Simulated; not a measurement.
# The F-SiC-H chair bilayer (AA) between two gates

How do the bands of the F-SiC-H chair bilayer (AA) follow a displacement field between two gates?

Calculated with an electronic-structure code; plane-wave DFT, PBE-D3(BJ), built-in PAW, in the first sound run; inputs show where later runs differ.

## Step 1: Set-up

The cell holds 8 atoms: 2 H, 2 C, 2 Si and 2 F. Its edges and angles: a = 3.086 Å, b = 3.086 Å, c = 27.247 Å, α = 90.0°, β = 90.0°, γ = 120.0°. Regions: layer 1: F-SiC-H chair, 4 atoms (1 H, 1 C, 1 Si and 1 F); layer 2: F-SiC-H chair, 4 atoms (1 H, 1 C, 1 Si and 1 F). Vacuum lies along c.

## Step 2: Relaxing the slab

The starting cell is a guess, so the in-plane lattice and the atoms are relaxed first, with the slab cut off from its images along the normal. The program lengthens the vector along the normal by itself, so c and the volume that it reports differ from the typed ones.

Contents of input.yaml:

```yaml
crystal:
  lattice:
    - [3.0855, 0.0, 0.0]
    - [-1.54275, 2.6721213834, 0.0]
    - [0.0, 0.0, 27.2466666667]
  atoms:
    - { symbol: H, position: [0.6666666667, 0.3333333333, 0.3303156349] }
    - { symbol: C, position: [0.6666666667, 0.3333333333, 0.3695864938] }
    - { symbol: Si, position: [0.3333333333, 0.6666666667, 0.39246391] }
    - { symbol: F, position: [0.3333333333, 0.6666666667, 0.4541228285] }
    - { symbol: H, position: [0.6666666667, 0.3333333333, 0.5458771715] }
    - { symbol: C, position: [0.6666666667, 0.3333333333, 0.5851480303] }
    - { symbol: Si, position: [0.3333333333, 0.6666666667, 0.6080254465] }
    - { symbol: F, position: [0.3333333333, 0.6666666667, 0.6696843651] }
  periodic: [true, true, false]
kpoints:
  mp_grid: { grid: [12, 12, 1] }
hamiltonian:
  xc: pbe
  dispersion: d3bj
scf:
  occupations: { method: fermi_dirac, width: 0.05 }
  convergence: { dr2_threshold: 1.0e-09 }
relax:
  f_tol: 0.004
  max_steps: 90
  cell: {}
output:
  write_potential: true
  write_density: true
  volumetric_format: npy
```

Command:

```console
> dft run input.yaml --threads 4 --pin off --max-ram 6144MiB --backend cpu --events-out ev --progress --plain --runs-dir out
```

Numbers of over 12 decimals in the logs are rounded to 6 here.

Output:

```text
Warning: crystal.periodic: the lattice vector that does not repeat stood 0.000° off the slab's normal, 27.247 Å along it as the deck builds it. The run solves the slab on a vector along the normal, 42.293 Å long, with every atom where it was (on the deck's vector they left 18.00 Å outside them, and the widest stretch free of ions among them is 2.50 Å). A fractional position that the run reports is one of the run's ce [...]
Warning: relax.cell: scf.convergence.dr2_threshold = 1e-9 eV is looser than the 2.1596279388e-10 eV advised for a relaxation that steers and ends on the stress (1e-10 eV for each atom of the cell: 8, times the square of relax.cell.stress_2d_tol = 0.05 N/m over 19.2 Å (the atoms' height at the walk's start and 5 Å past either face), 2.598e-2 GPa, over a crystal's default 0.05). What an SCF threshold leaves in a stress goes as its square root, and in the free energy as the threshold itself, and one threshold admits the most on a small cell: [figures from the program's tests cut] Set scf.convergence.dr2_threshold to 2.1596279388e-10 eV or tighter. [rest of the remark cut]
crystal.periodic: the lattice vector that does not repeat stood 0.000° off the slab's normal, 27.247 Å along it as the deck builds it. The run solves the slab on a vector along the normal, 42.293 Å long, with every atom where it was (on the deck's vector they left 18.00 Å outside them, and the widest stretch free of ions among them is 2.50 Å). A fractional position that the run reports is one of the run's cell, which [...]
Engine: dft, aarch64-unknown-linux-gnu
Pseudopotentials: kind: paw
Pseudopotential: H, paw, valence charge 1, recommended cutoff 420 eV (normal), H.paw
Pseudopotential: C, paw, valence charge 4, recommended cutoff 420 eV (normal), C.paw
Pseudopotential: Si, paw, valence charge 4, recommended cutoff 420 eV (normal), Si.paw
Pseudopotential: F, paw, valence charge 7, recommended cutoff 420 eV (normal), F.paw
Functional definition: PBE
  parameter kappa = 0.804
  parameter beta = 0.066725
  exchange = pbe_x(kappa = kappa, mu = beta*pi^2/3)
  correlation = pbe_c(beta = beta)
Crystal: 8 atoms, lattice volume = 348.701 Å³
Basis set: ecut = 420 eV, 6777 PW (Γ), exchange–correlation on 48×48×576 points (8 copies of the dense FFT grid, shifted against one another)
Bands: 24, of which v1, the nominal top of the filled ones, is band 16 counted from 1 (15 counted from 0)
Symmetry: 6 space group operations
Space group: P3m1 (ITA 156), of the structure as read, at distance tolerance 7.0e-5 Å
k-points: 19 of 144 (time reversal used)
Non-local potential: H, projectors of the file, l = 0: 2, l = 1: 1
Non-local potential: C, projectors of the file, l = 0: 2, l = 1: 2, l = 2: 1
Non-local potential: Si, projectors of the file, l = 0: 2, l = 1: 2, l = 2: 2
Non-local potential: F, projectors of the file, l = 0: 2, l = 1: 2, l = 2: 1
PAW form: soft (Blöchl's): semilocal exchange-correlation on the pseudo side does not see the compensation charge
PAW one-centre angular grid: H, 110 points (default); XC on 64 Gauss nodes
PAW one-centre angular grid: C, 110 points (default); XC on 64 Gauss nodes
PAW one-centre angular grid: Si, 110 points (default); XC on 64 Gauss nodes
PAW one-centre angular grid: F, 110 points (default); XC on 64 Gauss nodes
Initial density: superposition of atomic densities (neutral atoms: chi_scale 0, normalization atom), corrected by the library's trained network
Initial wavefunctions: pseudopotential atomic-orbital guess
Functional: x = pbe(κ = 0.804, μ = 0.219515), c = pbe(β = 0.066725)
SCF iter   1: F=—  HF=-3425.703622 eV  |F-HF|=—  |Δ(HF+E_count)|=         —  Δρ=2.09e-3  dr2=2.10e-1  ethr=1.77e-3  ⟨swp⟩=14.3  Hψ=4168  notcnv=0  defer=16
preconditioner: auto → Resta (q_TF=auto, 1.832 Å⁻¹)  ε∞=1.8  [insulator: Δε(μ)=2.171 eV  Ē_g=11.623 eV  σ=0.050 eV  W_gap=1.00  n_scr=24 (ndim 8)  ℏωp=10.5 eV  f_vac=0.723  D(μ)=0.00/eV (n_scr^D=0)  ε∞_Penn≈1.8  vacuum switching on, ρ_ref=9.8e-3 e/Å³]
SCF iter   2: F=—  HF=-3425.619902 eV  |F-HF|=—  |Δ(HF+E_count)|=   8.37e-2  Δρ=1.88e-3  dr2=3.64e-2  ethr=6.58e-4  ⟨swp⟩=3.9  Hψ=983  notcnv=0  defer=50
preconditioner: auto → LDOS  [metal: Δε(μ)=0.103 eV  Ē_g=10.919 eV  σ=0.050 eV  W_gap=0.46  n_scr=24 (ndim 8)  ℏωp=10.5 eV  f_vac=0.725  D(μ)=0.23/eV (n_scr^D=4)  β→1.0]
SCF iter   3: F=—  HF=-3425.646027 eV  |F-HF|=—  |Δ(HF+E_count)|=   2.61e-2  Δρ=3.42e-3  dr2=6.73e-1  ethr=1.14e-4  ⟨swp⟩=4.4  Hψ=1387  notcnv=0  defer=42  recentre
SCF iter   4: F=—  HF=-3425.634463 eV  |F-HF|=—  |Δ(HF+E_count)|=   1.16e-2  Δρ=1.14e-3  dr2=1.02e-1  ethr=1.14e-4  ⟨swp⟩=4.8  Hψ=1257  notcnv=0  defer=44
SCF iter   5: F=—  HF=-3425.610686 eV  |F-HF|=—  |Δ(HF+E_count)|=   2.38e-2  Δρ=6.15e-4  dr2=8.26e-3  ethr=1.14e-4  ⟨swp⟩=3.7  Hψ=886  notcnv=0  defer=50
SCF iter   6: F=—  HF=-3425.612816 eV  |F-HF|=—  |Δ(HF+E_count)|=   2.13e-3  Δρ=8.55e-4  dr2=1.02e-1  ethr=2.58e-5  ⟨swp⟩=3.2  Hψ=865  notcnv=0  defer=50  recentre
SCF iter   7: F=—  HF=-3425.610177 eV  |F-HF|=—  |Δ(HF+E_count)|=   2.64e-3  Δρ=2.65e-4  dr2=7.14e-3  ethr=2.58e-5  ⟨swp⟩=2.4  Hψ=687  notcnv=0  defer=46
SCF iter   8: F=—  HF=-3425.609985 eV  |F-HF|=—  |Δ(HF+E_count)|=   1.93e-4  Δρ=1.51e-4  dr2=3.89e-3  ethr=2.23e-5  ⟨swp⟩=1.9  Hψ=454  notcnv=0  defer=46
SCF iter   9: F=—  HF=-3425.609966 eV  |F-HF|=—  |Δ(HF+E_count)|=   1.92e-5  Δρ=1.33e-4  dr2=2.81e-3  ethr=1.21e-5  ⟨swp⟩=1.1  Hψ=412  notcnv=0  defer=46
SCF iter  10: F=—  HF=-3425.609893 eV  |F-HF|=—  |Δ(HF+E_count)|=   7.23e-5  Δρ=7.23e-5  dr2=8.16e-4  ethr=8.78e-6  ⟨swp⟩=1.2  Hψ=424  notcnv=0  defer=46
SCF iter  11: F=—  HF=-3425.609866 eV  |F-HF|=—  |Δ(HF+E_count)|=   2.75e-5  Δρ=1.05e-5  dr2=4.23e-6  ethr=2.55e-6  ⟨swp⟩=1.4  Hψ=443  notcnv=0  defer=46
SCF iter  12: F=—  HF=-3425.610037 eV  |F-HF|=—  |Δ(HF+E_count)|=   1.71e-4  Δρ=1.17e-5  dr2=6.77e-7  ethr=1.32e-8  ⟨swp⟩=3.1  Hψ=834  notcnv=0  defer=46
SCF iter  13: F=—  HF=-3425.610122 eV  |F-HF|=—  |Δ(HF+E_count)|=   8.58e-5  Δρ=1.39e-5  dr2=1.02e-6  ethr=2.12e-9  ⟨swp⟩=3.1  Hψ=908  notcnv=0  defer=46
SCF iter  14: F=—  HF=-3425.610122 eV  |F-HF|=—  |Δ(HF+E_count)|=   1.35e-7  Δρ=4.35e-6  dr2=1.20e-7  ethr=2.12e-9  ⟨swp⟩=2.5  Hψ=736  notcnv=0  defer=46
SCF iter  15: F=—  HF=-3425.610122 eV  |F-HF|=—  |Δ(HF+E_count)|=  4.86e-10  Δρ=1.36e-6  dr2=6.75e-9  ethr=3.75e-10  ⟨swp⟩=2.8  Hψ=745  notcnv=0  defer=46
SCF iter  16: F=—  HF=-3425.610122 eV  |F-HF|=—  |Δ(HF+E_count)|=   1.28e-8  Δρ=7.72e-7  dr2=2.60e-9  ethr=2.11e-11  ⟨swp⟩=3.1  Hψ=772  notcnv=0  defer=46
[...]
relax step   5: F+E_penalty+E_count = -3425.93270156 eV  Δ(F+E_penalty+E_count) = -3.176e-4 eV  max|allowed force component| = 4.382e-3 eV/Å  Δτ_max = 0.0028 Å  P = +0.010 N/m  Ω = 354.753 Å³  energy of the carried Pulay correction = -4.753e-3 eV  fix = [c, alpha, beta]  reactions: c +0.000 N/m  (8 SCF iters, accepted)
[...]
relax step   6: F+E_penalty+E_count = -3425.93270203 eV  Δ(F+E_penalty+E_count) = -4.736e-7 eV  max|allowed force component| = 2.300e-3 eV/Å  Δτ_max = 0.0054 Å  P = +0.002 N/m  Ω = 354.766 Å³  energy of the carried Pulay correction = -4.763e-3 eV  fix = [c, alpha, beta]  reactions: c +0.000 N/m  (10 SCF iters, accepted)
[...]
relax step   7: F+E_penalty+E_count = -3425.93788087 eV  Δ(F+E_penalty+E_count) = -5.179e-3 eV  max|allowed force component| = 2.888e-3 eV/Å  Δτ_max = 0.0000 Å  P = +0.119 N/m  Ω = 354.766 Å³  fix = [c, alpha, beta]  reactions: c +0.000 N/m  stress off target by 1.19e-1 N/m on what of the cell is left free  SCF on the basis re-selected at this cell (its energy is not comparable with the rows above)  (12 SCF iters)
[...]
relax step   8: F+E_penalty+E_count = -3425.93770912 eV  Δ(F+E_penalty+E_count) = +1.718e-4 eV  max|allowed force component| = 1.389e-3 eV/Å  Δτ_max = 0.0008 Å  P = +0.003 N/m  Ω = 355.025 Å³  energy of the carried Pulay correction = -1.951e-4 eV  fix = [c, alpha, beta]  reactions: c +0.000 N/m  (8 SCF iters, accepted)
iter 1 solved again at ethr=1.49e-6 eV; its pass at ethr=3.10e-3 eV (dr2=4.78e-4 eV) is discarded
SCF iter   1: F=—  HF=-3425.937708 eV  |F-HF|=—  |Δ(HF+E_count)|=         —  Δρ=2.75e-5  dr2=7.05e-5  ethr=1.49e-6  ⟨swp⟩=4.9  Hψ=5949  notcnv=0
preconditioner: auto → LDOS  [metal: Δε(μ)=0.120 eV  Ē_g=11.084 eV  σ=0.050 eV  W_gap=0.46  n_scr=24 (ndim 8)  ℏωp=10.4 eV  f_vac=0.738  D(μ)=0.45/eV (n_scr^D=6)  β→1.0]
SCF iter   2: F=—  HF=-3425.937960 eV  |F-HF|=—  |Δ(HF+E_count)|=   2.52e-4  Δρ=2.39e-5  dr2=5.35e-5  ethr=2.20e-7  ⟨swp⟩=2.5  Hψ=663  notcnv=0
SCF iter   3: F=—  HF=-3425.937939 eV  |F-HF|=—  |Δ(HF+E_count)|=   2.12e-5  Δρ=1.07e-5  dr2=1.30e-5  ethr=1.67e-7  ⟨swp⟩=1.2  Hψ=460  notcnv=0
SCF iter   4: F=—  HF=-3425.937950 eV  |F-HF|=—  |Δ(HF+E_count)|=   1.13e-5  Δρ=5.88e-6  dr2=3.37e-6  ethr=4.06e-8  ⟨swp⟩=1.5  Hψ=483  notcnv=0
SCF iter   5: F=—  HF=-3425.937944 eV  |F-HF|=—  |Δ(HF+E_count)|=   5.98e-6  Δρ=3.39e-6  dr2=1.40e-6  ethr=1.05e-8  ⟨swp⟩=1.7  Hψ=535  notcnv=0
SCF iter   6: F=—  HF=-3425.937952 eV  |F-HF|=—  |Δ(HF+E_count)|=   7.80e-6  Δρ=2.84e-6  dr2=8.69e-7  ethr=4.37e-9  ⟨swp⟩=1.5  Hψ=479  notcnv=0
SCF iter   7: F=—  HF=-3425.937954 eV  |F-HF|=—  |Δ(HF+E_count)|=   1.97e-6  Δρ=2.22e-6  dr2=5.43e-7  ethr=2.72e-9  ⟨swp⟩=1.7  Hψ=481  notcnv=0
SCF iter   8: F=—  HF=-3425.937954 eV  |F-HF|=—  |Δ(HF+E_count)|=   3.09e-7  Δρ=1.58e-6  dr2=3.40e-7  ethr=1.70e-9  ⟨swp⟩=1.4  Hψ=476  notcnv=0
SCF iter   9: F=—  HF=-3425.937955 eV  |F-HF|=—  |Δ(HF+E_count)|=   2.83e-7  Δρ=1.15e-6  dr2=1.91e-7  ethr=1.06e-9  ⟨swp⟩=1.5  Hψ=478  notcnv=0
SCF iter  10: F=—  HF=-3425.937955 eV  |F-HF|=—  |Δ(HF+E_count)|=   2.39e-8  Δρ=4.72e-7  dr2=1.70e-8  ethr=5.95e-10  ⟨swp⟩=1.5  Hψ=497  notcnv=0
SCF iter  11: F=—  HF=-3425.937955 eV  |F-HF|=—  |Δ(HF+E_count)|=   2.11e-7  Δρ=1.89e-7  dr2=2.53e-9  ethr=5.31e-11  ⟨swp⟩=2.0  Hψ=593  notcnv=0
SCF iter  12: F=-3425.937955 eV  HF=-3425.937955 eV  |F-HF|=1.60e-10  |Δ(HF+E_count)|=   1.69e-8  Δρ=1.13e-7  dr2=6.24e-11  ethr=3.13e-12  ⟨swp⟩=15.2  Hψ=3990  notcnv=0
SCF 9 converged in 12 iterations: F = -3425.937955 eV  dr2 = 6.24e-11
relax step   9: F+E_penalty+E_count = -3425.93795489 eV  Δ(F+E_penalty+E_count) = -2.458e-4 eV  max|allowed force component| = 1.374e-3 eV/Å  Δτ_max = 0.0000 Å  P = +0.006 N/m  Ω = 355.025 Å³  fix = [c, alpha, beta]  reactions: c +0.000 N/m  stress off target by 5.92e-3 N/m on what of the cell is left free  SCF on the basis re-selected at this cell (its energy is not comparable with the rows above)  (12 SCF iters)
basis re-selected at this cell: Δ(F+E_penalty+E_count) = -2.458e-4 eV, ΔP = +0.003 N/m vs the last step (what re-selecting the basis moved, of the pressure what is left beyond the Pulay correction that the steps carried, after the strain that the cell walked since its last selection, with what the two solves' SCF thresholds leave and, on support functions, any second-order correction that the steps lacked; it is no m [...]
WARN: The output density's exchange-correlation potential varies sharply where the density is thin. Do not read a vacuum level from v_tot or v_xc, or from such a field of the output density. On a cell that repeats whose density bears no net charge and no dipole along the vacuum's axis use v_es (v_loc + v_h of the components); under efield.dipole_correction with no amplitude use v_es + v_field, which holds any externa [...]
SCF converged after 12 iterations
Free energy (F): -3425.937955 eV
Harris-Foulkes:  -3425.937955 eV  (|F-HF|=1.60e-10)
Internal energy: -3425.934295 eV  (E = F + TS)
E sigma→0 (E₀):  -3425.936125 eV
Entropy (-TS):   -0.003660 eV (-0.457 meV/atom)
Fermi energy:    -4.962878 eV
--- Per-component energies (eV) ---
  E_band       = -449.980865
  E_kinetic    = 711.833358
  E_local      = -81376.461736  (includes V_loc(G=0)·N_el)
  E_nonlocal   = 252.930276
  E_hartree    = 40279.039710
  E_xc         = -386.915997
  E_vxc        = -444.077402  (∫ρ·V_xc dr)
  E_paw        = -1626.562082  (= ΣΔE_a)
  E_vpaw       = -152.286366  (= ΣTr[D̂ρ^β])
  E_aug_tail   = 0.001583  (compensation charges beyond the density's cutoff)
  E_ewald      = 38721.027065
  E_disp       = -0.826472  (pairwise vdW)
  E_smearing   = -0.003660  (= −TS)
  E_closure    = -0.000000  (closes the sum)
  Σ components = -3425.937955   (vs F -3425.937955, Δ=0.00e0)
--- Forces (eV/Å), atoms counted from 1 ---
  atom   1  H      0.00000000    -0.00000000    -0.00038238
  atom   2  C     -0.00000000     0.00000000    -0.00054903
  atom   3  Si     0.00000000    -0.00000000     0.00139007
  atom   4  F      0.00000000     0.00000000    -0.00039502
  atom   5  H      0.00000000    -0.00000000    -0.00099500
  atom   6  C      0.00000000     0.00000000     0.00002589
  atom   7  Si     0.00000000    -0.00000000     0.00131722
  atom   8  F      0.00000000     0.00000000    -0.00028244
  max |Σ_I F_I| component: 1.29e-4 eV/Å
--- 2D stress c σ (N/m, compression-positive) ---
        0.005920      -0.000000      -0.000000
       -0.000000       0.005920       0.000000
       -0.000000       0.000000       0.000000
  P = ½ c Tr σ = 0.0059 N/m
--- Band table (eV; the first three rows and the last of 19) ---
  k-point 0: bands = [... 12 lower, -8.0452, -8.0452, -4.9871, -4.9784, -4.9784, -3.7737, -3.1851, -2.8197, ... 4 higher]
  k-point 1: bands = [... 12 lower, -8.0916, -8.0736, -5.4988, -5.1032, -4.8500, -3.6313, -2.9407, -2.6161, ... 4 higher]
  k-point 2: bands = [... 12 lower, -8.2171, -8.1525, -6.6048, -5.4081, -4.4487, -3.2133, -2.6918, -2.2404, ... 4 higher]
  k-point 18: bands = [... 12 lower, -9.7756, -9.1920, -8.0455, -7.5973, -1.8056, -1.4757, -0.0008, 1.0627, ... 4 higher]
  the weakly bound empty levels are not read free of the cell's end (no_gap_told)
--- Relaxed structure (7 steps of the walk, 7 accepted, 2 SCFs on fresh bases) ---
  F+E_penalty+E_count = -3425.93795489 eV   max|allowed force component| = 1.374e-3 eV/Å   (the final SCF, on the basis selected at the relaxed cell)
  cell:  # Å, volume = 355.0254 Å³
    - [3.113354, 0, 0]
    - [-1.556677, 2.696243, 0]
    - [0, 0, 42.293333]
  atoms:
    - { symbol: H, position: [0.666667, 0.333333, 0.219424] }
    - { symbol: C, position: [0.666667, 0.333333, 0.245603] }
    - { symbol: Si, position: [0.333333, 0.666667, 0.258765] }
    - { symbol: F, position: [0.333333, 0.666667, 0.296610] }
    - { symbol: H, position: [0.666667, 0.333333, 0.346239] }
    - { symbol: C, position: [0.666667, 0.333333, 0.372348] }
    - { symbol: Si, position: [0.333333, 0.666667, 0.385667] }
    - { symbol: F, position: [0.333333, 0.666667, 0.423422] }
```

It took 52 s on 4 threads of Arm Neoverse V2, shared host; peak memory 0.67 GiB.

Step by step:

| step | energy less that of the first step (eV) | largest force component (eV/Å) | volume (Å³) |
| --- | --- | --- | --- |
| 1 | 0.0000 | 2.4464 | 348.70 |
| 2 | -0.2393 | 1.4968 | 356.61 |
| 3 | -0.3201 | 0.2492 | 355.60 |
| 4 | -0.3223 | 0.0301 | 355.07 |
| 5 | -0.3226 | 0.0044 | 354.75 |
| 6 | -0.3226 | 0.0023 | 354.77 |
| 7* | -0.3278 | 0.0029 | 354.77 |
| 8 | -0.3276 | 0.0014 | 355.03 |
| 9* | -0.3278 | 0.0014 | 355.03 |

Relaxation steps marked * repeat the geometry before them on a plane-wave basis chosen anew for their cell, so energy and pressure can jump there.

The run keeps the 6 symmetry operations that it works with, so distortions that break them were not tested.

| cell as run | before | after | change |
| --- | --- | --- | --- |
| a (Å) | 3.086 | 3.113 | +0.9 % |
| b (Å) | 3.086 | 3.113 | +0.9 % |

The atoms that moved most (Å, along periodic axes as changes of fractional coordinates times the final cell, across vacuum about the mean position):

| atom | dx | dy | dz | length |
| --- | --- | --- | --- | --- |
| F8 | 0.000 | 0.000 | -0.339 | 0.339 |
| C2 | 0.000 | 0.000 | 0.317 | 0.317 |
| H1 | 0.000 | 0.000 | 0.280 | 0.280 |
| Si7 | 0.000 | 0.000 | -0.256 | 0.256 |
| Si3 | 0.000 | 0.000 | 0.251 | 0.251 |
| H5 | 0.000 | 0.000 | -0.230 | 0.230 |
| C6 | 0.000 | 0.000 | -0.195 | 0.195 |
| F4 | 0.000 | 0.000 | 0.171 | 0.171 |

Numbers from this step:

```
energy at zero smearing : -3425.9361 eV
```

The lattice constant a goes from 3.086 to 3.113 Å.

(Part 1 of 3 ends here.)

[Logs are printed without paths, hosts, clocks, repeated set-up lines and the standing remarks that a program may print on its own settings, such as how far it seeks lower states.]

[Hosts, paths, dates, database ids (printed as entryN), source tags and the programs' standing remarks are cut or masked in the printed files.]

[Maps of the electrostatic potential energy from the program leave out the sawtooth potential of an applied field or a dipole correction, so their vacuum need not be flat; planar profiles and work functions include it.]
